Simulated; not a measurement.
# Carriers in Al3GaN4 (ordered alloy, x = 0.25, cubic ordering, run in its primitive cell, cell built by hand)

Aim: where do the bands of Al3GaN4 (ordered alloy, x = 0.25, cubic ordering, run in its primitive cell, cell built by hand) have their extrema, how heavy are electrons and holes, and what Seebeck coefficient follows?

Main program and level: unnamed code; DFT r2SCAN, scalar-relativistic, plane waves, PAW; PAW set soft_1.

The structure was built from a prototype and need not be the compound's stable phase.

## Step 1: The structure

It takes space group P-43m (No. 215, cubic). Conventional cell: a = 4.410 Å, b = 4.410 Å, c = 4.410 Å, α = 90.00°, β = 90.00°, γ = 90.00°. Nearest to Ga lie 4 N at 1.91 Å. Nearest to Al lie 4 N at 1.91 Å. N has 1 Ga at 1.91 Å and 3 Al at 1.91 Å nearest. Farther neighbours and most contacts between anions are not listed.

Coordinates:

```
Ga Al N
1.0
     4.41000    0.00000    0.00000
     0.00000    4.41000    0.00000
     0.00000    0.00000    4.41000
Ga Al N
1 3 4
Direct
  0.00000 0.00000 0.00000
  0.00000 0.50000 0.50000
  0.50000 0.00000 0.50000
  0.50000 0.50000 0.00000
  0.25000 0.25000 0.25000
  0.25000 0.75000 0.75000
  0.75000 0.25000 0.75000
  0.75000 0.75000 0.25000
```

## Step 2: A first look on a coarse mesh

A cheap first run: it tells metal from semiconductor and sets the mesh and the occupations of what follows.

File input.yaml:

```yaml
crystal:
  lattice:
    - [4.41, 0.0, 0.0]
    - [0.0, 4.41, 0.0]
    - [0.0, 0.0, 4.41]
  atoms:
    - { symbol: Ga, position: [0.0, 0.0, 0.0] }
    - { symbol: Al, position: [0.0, 0.5, 0.5] }
    - { symbol: Al, position: [0.5, 0.0, 0.5] }
    - { symbol: Al, position: [0.5, 0.5, 0.0] }
    - { symbol: "N", position: [0.25, 0.25, 0.25] }
    - { symbol: "N", position: [0.25, 0.75, 0.75] }
    - { symbol: "N", position: [0.75, 0.25, 0.75] }
    - { symbol: "N", position: [0.75, 0.75, 0.25] }
kpoints:
  mp_grid: { grid: [4, 4, 4] }
hamiltonian:
  xc: r2scan
  pseudopotentials: { kind: paw, paw: { folder: soft_1 } }
scf:
  occupations: { method: gaussian, width: 0.1 }
output:
  forces: true
  stress: true
  eigenvalues: true
```

Command:

```console
$ dft run input.yaml --threads 4 --pin off --max-ram 9216MiB --backend cpu --events-out ev --progress --plain --runs-dir out
```

Numbers of over 12 decimals in the logs are rounded to 6 here.

The log of the run:

```text
Engine: dft, x86_64-unknown-linux-gnu
Pseudopotentials: kind: paw
Pseudopotential: Ga, paw, valence charge 13, recommended cutoff 500 eV (meta_gga), soft_1/Ga.paw
Pseudopotential: Al, paw, valence charge 3, recommended cutoff 500 eV (meta_gga), soft_1/Al.paw
Pseudopotential: N, paw, valence charge 5, recommended cutoff 500 eV (meta_gga), soft_1/N.paw
Functional definition: r2SCAN
  parameter k0 = 0.174
  parameter k1 = 0.065
  parameter a1 = 4.9479
  exchange = r2scan_x(k0 = k0, k1 = k1, a1 = a1)
  correlation = r2scan_c
Crystal: 8 atoms, lattice volume = 85.766 Å³
Basis set: ecut = 500 eV, 2109 PW (Γ), exchange–correlation on 144×144×144 points (64 copies of the dense FFT grid, shifted against one another)
Bands: 29, of which v1, the nominal top of the filled ones, is band 21 counted from 1 (20 counted from 0)
Symmetry: 24 space group operations
Space group: P-43m (ITA 215), of the structure as read, at distance tolerance 4.4e-5 Å
k-points: 10 of 64 (time reversal used)
Non-local potential: Ga, projectors of the file, l = 0: 2, l = 1: 2, l = 2: 3, l = 3: 1
Non-local potential: Al, projectors of the file, l = 0: 2, l = 1: 2, l = 2: 1
Non-local potential: N, projectors of the file, l = 0: 2, l = 1: 2, l = 2: 1
PAW form: soft (Blöchl's): semilocal exchange-correlation on the pseudo side does not see the compensation charge
PAW frozen core: Ga, regenerated for the run's functional (the file was generated under x = pbe(κ = 0.804, μ = 0.219515), c = pbe(β = 0.066725))
PAW frozen core: Al, regenerated for the run's functional (the file was generated under x = pbe(κ = 0.804, μ = 0.219515), c = pbe(β = 0.066725))
PAW frozen core: N, regenerated for the run's functional (the file was generated under x = pbe(κ = 0.804, μ = 0.219515), c = pbe(β = 0.066725))
PAW one-centre angular grid: Ga, 590 points (default); XC on 160 Gauss nodes
PAW one-centre angular grid: Al, 302 points (default); XC on 160 Gauss nodes
PAW one-centre angular grid: N, 302 points (default); XC on 160 Gauss nodes
Initial density: superposition of atomic densities (chi_scale 0.1, normalization cell, long waves kept (reshape's long-wave potential 0.05 eV rms))
Initial wavefunctions: pseudopotential atomic-orbital guess
Functional: x = r2scan, c = r2scan; τ floored in thin density (d = 2e-4 eV/Å³)
SCF iter   1: F=—  HF=-6965.086686 eV  |F-HF|=—  |Δ(HF+E_count)|=         —  Δρ=1.31e-1  dr2=1.58e1  dr2_τ=1.79e0  ethr=3.10e-3  ⟨swp⟩=7.0  Hψ=1308  notcnv=0
preconditioner: auto → Resta (q_TF=auto, 2.422 Å⁻¹)  ε∞=3.4  [insulator: Δε(μ)=4.762 eV  Ē_g=16.897 eV  σ=0.100 eV  W_gap=1.00  n_scr=18 (ndim 8)  ℏωp=26.0 eV  f_vac=0.000  D(μ)=0.00/eV (n_scr^D=0)  ε∞_Penn≈3.4]
SCF iter   2: F=—  HF=-6961.316038 eV  |F-HF|=—  |Δ(HF+E_count)|=    3.77e0  Δρ=4.97e-2  dr2=1.38e0  dr2_τ=3.12e-1  ethr=3.10e-3  ⟨swp⟩=3.1  Hψ=661  notcnv=0  defer=39
SCF iter   3: F=—  HF=-6961.577659 eV  |F-HF|=—  |Δ(HF+E_count)|=   2.62e-1  Δρ=2.26e-2  dr2=3.06e-1  dr2_τ=1.67e-2  ethr=3.10e-3  ⟨swp⟩=3.0  Hψ=411  notcnv=0  defer=29
automatic band count: iteration 3 solves 28 bands in place of 29: the levels show a gap, and the empty bands left out lie too high to hold charge; the band table lists the bands solved (type scf.n_extra_bands for more)
SCF iter   4: F=—  HF=-6961.591199 eV  |F-HF|=—  |Δ(HF+E_count)|=   1.35e-2  Δρ=3.63e-3  dr2=5.10e-3  dr2_τ=3.74e-4  ethr=7.29e-4  ⟨swp⟩=3.0  Hψ=502  notcnv=0  defer=29
SCF iter   5: F=—  HF=-6961.592837 eV  |F-HF|=—  |Δ(HF+E_count)|=   1.64e-3  Δρ=7.05e-4  dr2=4.72e-4  dr2_τ=1.10e-5  ethr=1.21e-5  ⟨swp⟩=2.0  Hψ=451  notcnv=0  defer=29
SCF iter   6: F=—  HF=-6961.592701 eV  |F-HF|=—  |Δ(HF+E_count)|=   1.36e-4  Δρ=3.05e-4  dr2=9.49e-5  dr2_τ=5.15e-6  ethr=1.12e-6  ⟨swp⟩=2.2  Hψ=446  notcnv=0  defer=29
SCF iter   7: F=—  HF=-6961.592670 eV  |F-HF|=—  |Δ(HF+E_count)|=   3.07e-5  Δρ=7.81e-5  dr2=3.67e-6  dr2_τ=1.21e-7  ethr=2.26e-7  ⟨swp⟩=2.0  Hψ=480  notcnv=0  defer=29
SCF iter   8: F=—  HF=-6961.592674 eV  |F-HF|=—  |Δ(HF+E_count)|=   3.94e-6  Δρ=1.36e-5  dr2=1.81e-7  dr2_τ=2.97e-9  ethr=8.73e-9  ⟨swp⟩=2.0  Hψ=428  notcnv=0  defer=29
SCF iter   9: F=-6961.592674 eV  HF=-6961.592674 eV  |F-HF|=1.05e-9  |Δ(HF+E_count)|=   7.05e-8  Δρ=3.55e-6  dr2=7.57e-9  dr2_τ=2.50e-10  ethr=2.38e-10  ⟨swp⟩=12.3  Hψ=1410  notcnv=0
SCF 1 converged in 9 iterations: F = -6961.592674 eV  dr2 = 7.57e-9
  greatest PAW one-centre occupation: 0.994 electrons in one spin orbital (limit 2), on the Ga atom at site 0 (counted from 0), in its partial waves of l = 2
SCF converged after 9 iterations
Free energy (F): -6961.592674 eV
Harris-Foulkes:  -6961.592674 eV  (|F-HF|=1.05e-9)
Internal energy: -6961.592674 eV  (E = F + TS)
E sigma→0 (E₀):  -6961.592674 eV
Fermi energy:    9.345171 eV
--- Per-component energies (eV) ---
  E_band       = 5.032731
  E_kinetic    = 712.417370
  E_local      = -2550.985219  (includes V_loc(G=0)·N_el)
  E_nonlocal   = 77.595406
  E_hartree    = 1379.376913
  E_xc         = -404.360350
  E_vxc        = -493.195900  (∫ρ·V_xc dr)
  E_paw        = -3956.309494  (= ΣΔE_a)
  E_vpaw       = -526.053980  (= ΣTr[D̂ρ^β])
  E_aug_tail   = 0.000144  (compensation charges beyond the density's cutoff)
  E_vtau       = 26.497460  (kinetic-family band-sum trace: ∫τ·v_τ [+ j·A + Jᵃ·Aᵃ] dr)
  E_ewald      = -2218.375796
  E_core_change = -0.951649  (= ΣΔE_core)
  E_smearing   = -0.000000  (= −TS)
  E_closure    = -0.000000  (closes the sum)
  Σ components = -6961.592674   (vs F -6961.592674, Δ=0.00e0)
--- Forces (eV/Å), atoms counted from 1 ---
  atom   1  Ga     0.00000000    -0.00000000     0.00000000
  atom   2  Al    -0.00000000     0.00000000     0.00000000
  atom   3  Al    -0.00000000    -0.00000000     0.00000000
  atom   4  Al    -0.00000000    -0.00000000    -0.00000000
  atom   5  N      0.65972911     0.65972911     0.65972911
  atom   6  N      0.65972911    -0.65972911    -0.65972911
  atom   7  N     -0.65972911     0.65972911    -0.65972911
  atom   8  N     -0.65972911    -0.65972911     0.65972911
  max |Σ_I F_I| component: 2.22e-16 eV/Å
--- Stress (GPa, compression-positive) ---
       -0.895726      -0.000000       0.000000
        0.000000      -0.895726      -0.000000
       -0.000000      -0.000000      -0.895726
  P = ⅓ Tr σ = -0.8957 GPa (-8.957 kbar)
--- Band table (eV; the first three rows and the last of 10) ---
  k-point 0: bands = [... 17 lower, 5.3355, 7.3885, 7.3885, 7.3885, 11.3018, 11.3018, 11.3018, 11.4273, ... 3 higher]
  k-point 1: bands = [... 17 lower, 5.5602, 6.2197, 7.0397, 7.0397, 12.1049, 12.5448, 12.5448, 12.7268, ... 3 higher]
  k-point 2: bands = [... 17 lower, 6.0729, 6.0729, 6.4285, 6.4285, 13.6160, 13.6198, 14.1042, 14.1042, ... 3 higher]
  k-point 9: bands = [... 17 lower, 6.7917, 6.9136, 6.9136, 6.9136, 13.7075, 15.1065, 15.1065, 15.1065, ... 3 higher]
```

It took 7.9 s on 4 threads of AMD EPYC (Zen 3), shared host; peak memory 0.54 GiB.

A gap read on the k-mesh alone can miss the band edges.

This step gave:

```yaml
free_energy: -6961.5927 eV
pressure: -0.8957 GPa
energy_per_atom: -870.1991 eV
volume_per_atom: 10.72 Å³/atom
vbm_k: 0, 0, 0
cbm_k: 0, 0, 0
gap_on_the_ground_state_mesh: 3.913 eV
direct_gap_on_the_ground_state_mesh: 3.913 eV
```

Force by atom:

| atom | x (eV/Å) | y (eV/Å) | z (eV/Å) | size |
| --- | --- | --- | --- | --- |
| Ga1 | 0.00 | 0.00 | 0.00 | 0.00 |
| Al2 | 0.00 | 0.00 | 0.00 | 0.00 |
| Al3 | 0.00 | 0.00 | 0.00 | 0.00 |
| Al4 | 0.00 | 0.00 | 0.00 | 0.00 |
| N5 | 0.66 | 0.66 | 0.66 | 1.14 |
| N6 | 0.66 | -0.66 | -0.66 | 1.14 |
| N7 | -0.66 | 0.66 | -0.66 | 1.14 |
| N8 | -0.66 | -0.66 | 0.66 | 1.14 |

The cell starts near rest (-0.9 GPa), and the mesh shows a gap of 3.91 eV.

## Step 3: Rough relaxation

The start is far from rest, so a rough relaxation on the coarse mesh comes first.

Changes to input.yaml since step 2:

```diff
@@ -25 +25,6 @@
   eigenvalues: true
+relax:
+  adjacent_minimum: "off"
+  f_tol: 0.05
+  max_steps: 80
+  cell: { stress_tol: 0.5 }
```

The log of the run:

```text
[...]
Crystal: 8 atoms, lattice volume = 85.766 Å³
Basis set: ecut = 500 eV, 2109 PW (Γ), exchange–correlation on 144×144×144 points (64 copies of the dense FFT grid, shifted against one another)
Bands: 29, of which v1, the nominal top of the filled ones, is band 21 counted from 1 (20 counted from 0)
Symmetry: 24 space group operations
[...]
k-points: 10 of 64 (time reversal used)
[...]
SCF iter   1: F=—  HF=-6965.086686 eV  |F-HF|=—  |Δ(HF+E_count)|=         —  Δρ=1.31e-1  dr2=1.58e1  dr2_τ=1.79e0  ethr=3.10e-3  ⟨swp⟩=7.0  Hψ=1308  notcnv=0
[...]
SCF iter   9: F=-6961.592674 eV  HF=-6961.592674 eV  |F-HF|=1.05e-9  |Δ(HF+E_count)|=   7.09e-8  Δρ=3.55e-6  dr2=7.57e-9  dr2_τ=2.50e-10  ethr=2.38e-10  ⟨swp⟩=22.1  Hψ=1641  notcnv=0
SCF 1 converged in 9 iterations: F = -6961.592674 eV  dr2 = 7.57e-9
[...]
relax step   1: F+E_penalty+E_count = -6961.59267441 eV  Δ(F+E_penalty+E_count) = +0.000e0 eV  max|allowed force component| = 6.597e-1 eV/Å  Δτ_max = 0.0000 Å  P = -0.896 GPa  Ω = 85.766 Å³  (9 SCF iters, dr2 threshold 1.00e-7 eV, accepted)
Crystal: 8 atoms, lattice volume = 85.560 Å³
[...]
iter 1 solved again at ethr=2.93e-5 eV; its pass at ethr=3.10e-3 eV (dr2=1.23e-2 eV) is discarded
[...]
SCF iter   6: F=-6961.670589 eV  HF=-6961.670589 eV  |F-HF|=2.28e-8  |Δ(HF+E_count)|=   7.50e-8  Δρ=1.00e-5  dr2=7.82e-8  dr2_τ=1.18e-8  ethr=1.90e-9  ⟨swp⟩=6.2  Hψ=1200  notcnv=0
SCF 2 converged in 6 iterations: F = -6961.670589 eV  dr2 = 7.82e-8
relax step   2: F+E_penalty+E_count = -6961.67058864 eV  Δ(F+E_penalty+E_count) = -7.791e-2 eV  max|allowed force component| = 2.845e-1 eV/Å  Δτ_max = 0.0236 Å  P = -0.679 GPa  Ω = 85.560 Å³  energy of the carried Pulay correction = +7.474e-5 eV  (6 SCF iters, dr2 threshold 8.00e-7 eV, accepted)
Crystal: 8 atoms, lattice volume = 85.174 Å³
[...]
SCF iter   6: F=-6961.689755 eV  HF=-6961.689755 eV  |F-HF|=1.33e-8  |Δ(HF+E_count)|=   8.92e-8  Δρ=8.20e-6  dr2=5.27e-8  dr2_τ=6.07e-9  ethr=1.90e-9  ⟨swp⟩=5.0  Hψ=1108  notcnv=0
SCF 3 converged in 6 iterations: F = -6961.689755 eV  dr2 = 5.27e-8
relax step   3: F+E_penalty+E_count = -6961.68975467 eV  Δ(F+E_penalty+E_count) = -1.917e-2 eV  max|allowed force component| = 1.246e-2 eV/Å  Δτ_max = 0.0180 Å  P = +0.175 GPa  Ω = 85.174 Å³  energy of the carried Pulay correction = +2.154e-4 eV  (6 SCF iters, dr2 threshold 8.00e-7 eV, accepted)
[...]
SCF iter   3: F=-6961.689557 eV  HF=-6961.689557 eV  |F-HF|=1.00e-9  |Δ(HF+E_count)|=   1.62e-8  Δρ=2.10e-6  dr2=2.24e-9  dr2_τ=2.15e-10  ethr=1.90e-11  ⟨swp⟩=4.5  Hψ=1221  notcnv=0
SCF 4 converged in 3 iterations: F = -6961.689557 eV  dr2 = 2.24e-9
relax step   4: F+E_penalty+E_count = -6961.68955659 eV  Δ(F+E_penalty+E_count) = +1.981e-4 eV  max|allowed force component| = 1.246e-2 eV/Å  Δτ_max = 0.0000 Å  P = +0.176 GPa  Ω = 85.174 Å³  stress off target by 1.76e-1 GPa  SCF on the basis re-selected at this cell (its energy is not comparable with the rows above)  (3 SCF iters)
basis re-selected at this cell: Δ(F+E_penalty+E_count) = +1.981e-4 eV, ΔP = +0.001 GPa vs the last step (what re-selecting the basis moved, of the pressure what is left beyond the Pulay correction that the steps carried, after the strain that the cell walked since its last selection, with what the two solves' SCF thresholds leave and, on support functions, any second-order correction that the steps lacked; it is no m [...]
SCF converged after 3 iterations
Free energy (F): -6961.689557 eV
[...]
Internal energy: -6961.689557 eV  (E = F + TS)
E sigma→0 (E₀):  -6961.689557 eV
Fermi energy:    9.404925 eV
[...]
--- Forces (eV/Å), atoms counted from 1 ---
  atom   1  Ga    -0.00000000    -0.00000000     0.00000000
  atom   2  Al     0.00000000     0.00000000    -0.00000000
  atom   3  Al    -0.00000000     0.00000000    -0.00000000
  atom   4  Al     0.00000000     0.00000000    -0.00000000
  atom   5  N      0.01245771     0.01245771     0.01245771
  atom   6  N      0.01245771    -0.01245771    -0.01245771
  atom   7  N     -0.01245771     0.01245771    -0.01245771
  atom   8  N     -0.01245771    -0.01245771     0.01245771
  max |Σ_I F_I| component: 2.60e-17 eV/Å
--- Stress (GPa, compression-positive) ---
        0.176211       0.000000      -0.000000
        0.000000       0.176211      -0.000000
       -0.000000      -0.000000       0.176211
  P = ⅓ Tr σ = 0.1762 GPa (1.762 kbar)
--- Band table (eV; the first three rows and the last of 10) ---
  k-point 0: bands = [... 17 lower, 5.3655, 7.4046, 7.4046, 7.4046, 11.4053, 11.4053, 11.4053, 11.4947, ... 4 higher]
  k-point 1: bands = [... 17 lower, 5.6162, 6.2547, 7.0740, 7.0740, 12.1873, 12.6356, 12.6356, 12.7967, ... 4 higher]
  k-point 2: bands = [... 17 lower, 6.1479, 6.1479, 6.4545, 6.4545, 13.6651, 13.7206, 14.1846, 14.1846, ... 4 higher]
  k-point 9: bands = [... 17 lower, 6.7711, 7.0376, 7.0376, 7.0376, 13.6207, 15.2016, 15.2016, 15.2016, ... 4 higher]
--- Relaxed structure (3 steps of the walk, 3 accepted, 1 SCFs on fresh bases) ---
  F+E_penalty+E_count = -6961.68955659 eV   max|allowed force component| = 1.246e-2 eV/Å   (the final SCF, on the basis selected at the relaxed cell)
  cell:  # Å, volume = 85.1742 Å³
    - [4.399831, 0, 0]
    - [0, 4.399831, 0]
    - [0, 0, 4.399831]
  atoms:
    - { symbol: Ga, position: [0, 0, 0] }
    - { symbol: Al, position: [0, 0.5, 0.5] }
    - { symbol: Al, position: [0.5, 0, 0.5] }
    - { symbol: Al, position: [0.5, 0.5, 0] }
    - { symbol: N, position: [0.255442, 0.255442, 0.255442] }
    - { symbol: N, position: [0.255442, 0.744558, 0.744558] }
    - { symbol: N, position: [0.744558, 0.255442, 0.744558] }
    - { symbol: N, position: [0.744558, 0.744558, 0.255442] }
```

Elapsed: 33 s, on 4 threads; peak memory 0.55 GiB.

Step by step:

| step | energy less that of the first step (eV) | largest force component (eV/Å) | pressure (GPa) | volume (Å³) |
| --- | --- | --- | --- | --- |
| 1 | 0.0000 | 0.6597 | -0.90 | 85.77 |
| 2 | -0.0779 | 0.2845 | -0.68 | 85.56 |
| 3 | -0.0971 | 0.0125 | 0.18 | 85.17 |
| 4* | -0.0969 | 0.0125 | 0.18 | 85.17 |

Relaxation steps marked * repeat the geometry before them on a plane-wave basis chosen anew for their cell, so energy and pressure can jump there.

The run keeps the 24 symmetry operations that it works with, so distortions that break them were not tested.

```csv
"conventional cell, symmetrised",before,after,change
a (Å),4.410,4.400,-0.2 %
b (Å),4.410,4.400,-0.2 %
c (Å),4.410,4.400,-0.2 %
volume (Å³/atom),10.72,10.65,-0.7 %
```

The atoms that moved most (Å, as changes of fractional coordinates times the final cell):

```
atom      dx      dy      dz  length
  N5   0.024   0.024   0.024   0.041
  N8  -0.024  -0.024   0.024   0.041
  N6   0.024  -0.024  -0.024   0.041
  N7  -0.024   0.024  -0.024   0.041
```

The relaxed structure:

```cif
data_structure
_symmetry_space_group_name_H-M 'P 1'
_symmetry_Int_Tables_number 1
_cell_length_a 4.3998
_cell_length_b 4.3998
_cell_length_c 4.3998
_cell_angle_alpha 90.000
_cell_angle_beta 90.000
_cell_angle_gamma 90.000
_cell_volume 85.17
loop_
_atom_site_label
_atom_site_type_symbol
_atom_site_fract_x
_atom_site_fract_y
_atom_site_fract_z
_atom_site_occupancy
Ga1 Ga 0.00000 0.00000 0.00000 1
Al2 Al 0.00000 0.50000 0.50000 1
Al3 Al 0.50000 0.00000 0.50000 1
Al4 Al 0.50000 0.50000 0.00000 1
N5 N 0.25544 0.25544 0.25544 1
N6 N 0.25544 0.74456 0.74456 1
N7 N 0.74456 0.25544 0.74456 1
N8 N 0.74456 0.74456 0.25544 1
```

Numbers from this step:

| Quantity | Value |
| --- | --- |
| free energy | -6961.6896 eV |
| pressure | 0.1762 GPa |
| energy per atom | -870.2112 eV |
| volume per atom | 10.65 Å³/atom |
| gap on the ground-state mesh | 4.001 eV |
| direct gap on the ground-state mesh | 4.001 eV |

The relaxation ends with a largest force component of 0.012 eV/Å and a pressure of 0.18 GPa.

## Step 4: Relaxing the structure

Gaps and masses hang on the geometry, which is therefore relaxed at this level first.

File input.yaml:

```yaml
crystal:
  lattice:
    - [4.3998308305, 0.0, 0.0]
    - [0.0, 4.3998308305, 0.0]
    - [0.0, 0.0, 4.3998308305]
  atoms:
    - { symbol: Ga, position: [0.0, 0.0, 0.0] }
    - { symbol: Al, position: [0.0, 0.5, 0.5] }
    - { symbol: Al, position: [0.5, 0.0, 0.5] }
    - { symbol: Al, position: [0.5, 0.5, 0.0] }
    - { symbol: "N", position: [0.255441628, 0.255441628, 0.255441628] }
    - { symbol: "N", position: [0.255441628, 0.744558372, 0.744558372] }
    - { symbol: "N", position: [0.744558372, 0.255441628, 0.744558372] }
    - { symbol: "N", position: [0.744558372, 0.744558372, 0.255441628] }
kpoints:
  mp_grid: { grid: [4, 4, 4] }
hamiltonian:
  xc: r2scan
  pseudopotentials: { kind: paw, paw: { folder: soft_1 } }
scf:
  occupations: { method: gaussian, width: 0.02 }
output:
  forces: true
  stress: true
  eigenvalues: true
relax:
  adjacent_minimum: "off"
  f_tol: 0.005
  max_steps: 80
  cell: { stress_tol: 0.05 }
```

The log of the run:

```text
[...]
Crystal: 8 atoms, lattice volume = 85.174 Å³
Basis set: ecut = 500 eV, 2109 PW (Γ), exchange–correlation on 144×144×144 points (64 copies of the dense FFT grid, shifted against one another)
Bands: 29, of which v1, the nominal top of the filled ones, is band 21 counted from 1 (20 counted from 0)
Symmetry: 24 space group operations
[...]
- [4.401063, 0, 0]
    - [0, 4.401063, 0]
    - [0, 0, 4.401063]
  atoms:
    - { symbol: Ga, position: [0, 0, 0] }
    - { symbol: Al, position: [0, 0.5, 0.5] }
    - { symbol: Al, position: [0.5, 0, 0.5] }
    - { symbol: Al, position: [0.5, 0.5, 0] }
    - { symbol: N, position: [0.255551, 0.255551, 0.255551] }
    - { symbol: N, position: [0.255551, 0.744449, 0.744449] }
    - { symbol: N, position: [0.744449, 0.255551, 0.744449] }
    - { symbol: N, position: [0.744449, 0.744449, 0.255551] }
[key lines of the parts left out:]
SCF converged after 4 iterations
Free energy (F): -6961.689634 eV
Fermi energy:    9.394502 eV
P = ⅓ Tr σ = 0.0012 GPa (0.012 kbar)
```

The job ended after 36 s (4 threads; peak memory 0.57 GiB).

Little changed from the start: no atom moved by 0.005 Å and no cell edge by 0.1 %.

This step gave:

```yaml
pressure: 0.001172 GPa
volume_per_atom: 10.66 Å³/atom
gap_on_the_ground_state_mesh: 4.002 eV
direct_gap_on_the_ground_state_mesh: 4.002 eV
```

The value for the gap on the ground-state mesh stays at 4.00 eV, as in step 3 (changed since: smearing width 0.02 eV and other force threshold).

(Part 1 of 3 ends here.)

[Launcher and loader lines and one remark on files are left out of these logs.]

[Logs are printed without paths, hosts, clocks, repeated set-up lines and the standing remarks that a program may print on its own settings, such as how far it seeks lower states.]

[Hosts, paths, dates, database ids (printed as entryN), source tags and the programs' standing remarks are cut or masked in the printed files.]
